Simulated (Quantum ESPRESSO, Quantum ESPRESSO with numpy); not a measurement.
# Carriers in Cd3HgTe4 (ordered alloy, x = 0.75, cubic ordering, run in its primitive cell, cell built by hand), part 7 of 7

Wanted: the gap, valleys, effective masses and constant-relaxation-time transport of Cd3HgTe4 (ordered alloy, x = 0.75, cubic ordering, run in its primitive cell, cell built by hand).

Quantum ESPRESSO 7.5; DFT PBEsol, scalar-relativistic, plane waves, GBRV ultrasoft pseudopotentials.

So far. Step 6 (Bands along a path): On this path the gap is direct, 0.22 eV, with the valence top at Γ and the conduction bottom at Γ. Step 7 (Curvature at the band edges): The refined gap is 0.224 eV, within a few meV of the value on the ground-state mesh. The valence top is threefold here, which spin–orbit coupling would split.

The structure was built from a prototype and need not be the compound's stable phase.

### Step 8. Transport from the interpolated bands (continued)

Rigid bands, constant relaxation time; rows that the mesh does not resolve are left out; x, y and z agree. Transport, by row:

| T (K) | doping (cm^-3, + holes) | mu - E_VBM (eV) | S x (uV/K) | sigma/tau x (1/(Ω m s)) | kappa_e/tau x (W/(m K s)) | S² sigma/tau x (W/(m K² s)) | R_H, B along z (cm³/C) | Lorenz number (1e-8 V²/K²) | conductivity mass (m_e) | minority/majority carriers | mean S with tau ~ 1/DOS (uV/K) |
| --- | --- | --- | --- | --- | --- | --- | --- | --- | --- | --- | --- |
| 300 | -1.00e21 | 1.474 | -20.5 | 6.60e19 | 4.81e14 | 2.78e10 | -0.00405 | 2.43 | 0.427 | 6.30e-27 | 15 |
| 300 | -3.00e20 | 1.171 | -16.1 | 3.10e19 | 2.17e14 | 8.05e9 | -0.0184 | 2.34 | 0.273 | 2.60e-21 | 9.9 |
| 300 | -1.00e20 | 0.9356 | -21.5 | 1.64e19 | 1.10e14 | 7.59e9 | -0.0573 | 2.25 | 0.172 | 7.00e-17 | 12.7 |
| 300 | 1.00e17 | 0.1486 | 18.7 | 1.38e16 | 1.51e12 | 4800000 | -121 | 36.6 | - | 0.14 | -422.8 |
| 300 | 1.00e18 | 0.0928 | 523.9 | 4.91e16 | 6.73e11 | 1.35e10 | 7.51 | 4.57 | 0.575 | 0.0019 | -250.5 |
| 300 | 3.00e18 | 0.064 | 450.6 | 1.44e17 | 9.20e11 | 2.93e10 | 2.97 | 2.13 | 0.586 | 2.10e-4 | 198.4 |
| 300 | 1.00e19 | 0.0316 | 350.6 | 4.79e17 | 2.64e12 | 5.89e10 | 0.898 | 1.84 | 0.588 | 1.80e-5 | 277.1 |
| 300 | 3.00e19 | -4.00e-4 | 259.3 | 1.43e18 | 7.87e12 | 9.64e10 | 0.292 | 1.83 | 0.59 | 1.70e-6 | 211.4 |
| 300 | 1.00e20 | -0.0444 | 163.3 | 4.79e18 | 2.77e13 | 1.28e11 | 0.0826 | 1.93 | 0.589 | 9.60e-8 | 129.7 |
| 300 | 3.00e20 | -0.1097 | 91.1 | 1.42e19 | 9.76e13 | 1.18e11 | 0.0261 | 2.29 | 0.595 | 2.60e-9 | 51.7 |
| 300 | 1.00e21 | -0.2299 | 59 | 4.50e19 | 3.28e14 | 1.56e11 | 0.00717 | 2.43 | 0.626 | 7.30e-12 | 32.9 |
| 600 | -3.00e20 | 1.159 | -37.6 | 3.00e19 | 4.49e14 | 4.25e10 | -0.0191 | 2.49 | 0.282 | 7.30e-11 | 17.9 |
| 600 | -1.00e20 | 0.9201 | -43.8 | 1.55e19 | 2.34e14 | 2.97e10 | -0.0615 | 2.52 | 0.182 | 2.20e-8 | 26.9 |
| 600 | -3.00e19 | 0.6682 | -46.3 | 7.48e18 | 1.08e14 | 1.60e10 | -0.209 | 2.4 | 0.113 | 9.70e-6 | 6 |
| 600 | -1.00e18 | 0.2752 | -149.8 | 6.94e17 | 2.00e13 | 1.56e10 | -3.68 | 4.8 | - | 0.37 | -138.3 |
| 600 | -1.00e17 | 0.2479 | -134.8 | 5.11e17 | 2.43e13 | 9.29e9 | -4.76 | 7.92 | - | 0.91 | -166.5 |
| 600 | 1.00e17 | 0.2422 | -127.1 | 4.81e17 | 2.56e13 | 7.77e9 | -4.97 | 8.86 | - | 0.91 | -172.5 |
| 600 | 1.00e18 | 0.2194 | -71.1 | 3.86e17 | 3.14e13 | 1.95e9 | -5.44 | 13.5 | - | 0.41 | -198.4 |
| 600 | 3.00e18 | 0.1836 | 106.9 | 3.31e17 | 3.80e13 | 3.78e9 | -3.79 | 19.1 | - | 0.11 | -241.1 |
| 600 | 1.00e19 | 0.1261 | 348.1 | 5.40e17 | 2.86e13 | 6.54e10 | 0.032 | 8.82 | 0.529 | 0.014 | -281.5 |
| 600 | 3.00e19 | 0.0673 | 337.9 | 1.44e18 | 2.57e13 | 1.64e11 | 0.232 | 2.98 | 0.589 | 0.0015 | -132.4 |
| 600 | 1.00e20 | -0.0041 | 249.7 | 4.70e18 | 6.12e13 | 2.93e11 | 0.078 | 2.17 | 0.599 | 1.20e-4 | 119.6 |
| 600 | 3.00e20 | -0.0858 | 169.9 | 1.40e19 | 1.85e14 | 4.03e11 | 0.0254 | 2.21 | 0.606 | 8.00e-6 | 106.5 |
| 600 | 1.00e21 | -0.2181 | 104.5 | 4.58e19 | 6.09e14 | 5.01e11 | 0.00706 | 2.22 | 0.615 | 1.90e-7 | 68.4 |
| 900 | -1.00e20 | 0.8944 | -64.7 | 1.50e19 | 3.52e14 | 6.27e10 | -0.0641 | 2.61 | 0.188 | 2.30e-5 | 33.3 |
| 900 | -3.00e19 | 0.6434 | -74.1 | 7.11e18 | 1.59e14 | 3.90e10 | -0.217 | 2.48 | 0.119 | 0.002 | -0.7 |
| 900 | -1.00e19 | 0.4559 | -103.8 | 3.35e18 | 8.46e13 | 3.61e10 | -0.6 | 2.81 | - | 0.062 | -50.4 |
| 900 | 3.00e18 | 0.2862 | -39.9 | 1.33e18 | 1.31e14 | 2.12e9 | -1.37 | 11 | - | 0.49 | -138.1 |
| 900 | 1.00e19 | 0.2323 | 100 | 1.18e18 | 1.59e14 | 1.18e10 | -0.984 | 14.9 | - | 0.14 | -176.2 |
| 900 | 3.00e19 | 0.1555 | 291.8 | 1.71e18 | 1.36e14 | 1.46e11 | -0.0702 | 8.86 | 0.506 | 0.024 | -221.5 |
| 900 | 1.00e20 | 0.0569 | 296.2 | 4.75e18 | 1.24e14 | 4.16e11 | 0.062 | 2.9 | 0.595 | 0.0022 | -110.1 |
| 900 | 3.00e20 | -0.0472 | 221.2 | 1.39e19 | 2.65e14 | 6.81e11 | 0.0239 | 2.12 | 0.608 | 2.00e-4 | 101.3 |
| 900 | 1.00e21 | -0.199 | 139 | 4.60e19 | 8.30e14 | 8.89e11 | 0.00681 | 2 | 0.613 | 8.30e-6 | 93.9 |

Mean of the diagonal. Table of Seebeck coefficient by p-type doping:

| p-type doping (cm^-3) | 300 K (μV/K) | 600 K (μV/K) | 900 K (μV/K) |
| --- | --- | --- | --- |
| 1.0e17 | 18.7 | -127 | - |
| 1.0e18 | 524 | -71.1 | - |
| 3.0e18 | 451 | 107 | -39.9 |
| 1.0e19 | 351 | 348 | 100 |
| 3.0e19 | 259 | 338 | 292 |
| 1.0e20 | 163 | 250 | 296 |
| 3.0e20 | 91.1 | 170 | 221 |
| 1.0e21 | 59 | 104 | 139 |

The density of states has structure finer than the step of the table below, so its rows give means over 0.1 eV, whole bins alone (the curve runs from -1.5 to 1.72 eV). Peaks (eV: height): -1.30: 9.50, -0.98: 8.96, -0.78: 12.0.

Table of density of states by energy, zero at the valence-band maximum; means over each step:

| energy (eV) | density of states (states/eV/cell) |
| --- | --- |
| -1.4 | 8.14 |
| -1.3 | 9.05 |
| -1.2 | 7.40 |
| -1.1 | 6.90 |
| -1.0 | 8.35 |
| -0.9 | 7.03 |
| -0.8 | 8.13 |
| -0.7 | 5.03 |
| -0.6 | 3.62 |
| -0.5 | 3.06 |
| -0.4 | 2.71 |
| -0.3 | 2.57 |
| -0.2 | 1.94 |
| -0.1 | 0.989 |
| 0.0 | 0.235 |
| 0.1 | 0 |
| 0.2 | 0.00115 |
| 0.3 | 0.00795 |
| 0.4 | 0.0121 |
| 0.5 | 0.0185 |
| 0.6 | 0.0295 |
| 0.7 | 0.0402 |
| 0.8 | 0.0630 |
| 0.9 | 0.123 |
| 1.0 | 0.179 |
| 1.1 | 0.264 |
| 1.2 | 0.377 |
| 1.3 | 0.534 |
| 1.4 | 0.789 |
| 1.5 | 1.28 |
| 1.6 | 1.64 |

The hot, lightly doped rows show conduction by both carriers. Its onset is set by the gap, which a semilocal level does not get right.

Settings: bands on 8×8×8 points, 274 star functions (5 a point), sums on 55×55×55; no shift of the gap.

The thermal density-of-states mass of electrons, 0.053 mₑ, differs from 0.022 mₑ from the curvature and the valley count: the sum on the mesh is rough for so light a band.

### Step 9. What came out

| Quantity | Value |
| --- | --- |
| gap | 0.224 eV, direct |
| valence-band maximum | Γ |
| conduction-band minimum | Γ |
| electron masses (mₑ) | 0.0216, 0.0216, 0.0216 |
| hole masses along [100], from the top branch down (mₑ) | 0.485, 0.485, 0.0216 |
| hole masses along [111], from the top branch down (mₑ) | 1.05, 1.05, 0.0207 |
| Seebeck coefficient at 300 K, p-type 1e19 cm⁻³ (x, y, z) | 351, 351, 351 µV/K |

In words: Cd3HgTe4 (ordered alloy, x = 0.75, cubic ordering, run in its primitive cell, cell built by hand) has a direct gap of 0.22 eV at this level, from Γ to Γ, with conductivity masses of 0.022 mₑ (from the curvature) for electrons and 0.57 mₑ (thermal average) for holes. The conduction valley is nearly isotropic. It turns non-parabolic quickly (4 per eV), so the mass rises with filling. The valence top is 3-fold degenerate, so holes have several branches whose masses depend on direction. Spin–orbit coupling, left out here, would split a branch off, which lowers the hole density of states and the p-type Seebeck coefficient. At 1e20 cm⁻³ and 300 K the power factor over τ is larger for holes, by a factor of 17; equal relaxation times are assumed, which favours heavy bands. At low doping and high temperature, carriers excited across this gap cut the Seebeck coefficient and raise the Lorenz number. In a two-band k·p picture mₑ/m* = 1 + E_P/E_g, which gives a Kane energy of 10 eV: the mass scales with the gap, so a level that opens the gap makes the electrons heavier. Semilocal functionals usually give gaps that are too small, and light masses that are too light along with them. Spin–orbit coupling is left out, which can shift and split bands of the heavier elements. One small ordered cell stands for the alloy; a random alloy has other splittings and another bowing.

Wall times in the study that this comes from, which may hold more runs than are used here (Quantum ESPRESSO's pw.x, PBEsol, Cd3HgTe4, 8 atoms, cutoff 40 Ry), all on 4 MPI ranks of AMD EPYC 9R45 (Zen 5), shared host:

| run | k-mesh | dense mesh | runs | wall time |
| --- | --- | --- | --- | --- |
| SCF | 4×4×4 | – | 1 | 15 s |
| cell relaxation | 6×6×6 | – | 1 | 2.8 min |
| SCF | 6×6×6 | – | 1 | 29 s |
| states at fixed density | 8×8×8 | 8×8×8 | 1 | 36 s |
| bands at fixed density | – | – | 2 | 53 s to 2.5 min each |

Each time is that of one step. Some steps read the files of earlier runs, which need not all be listed here.

[Hosts, paths, dates, database ids (printed as entryN), source tags and the programs' standing remarks are cut or masked in the printed files.]
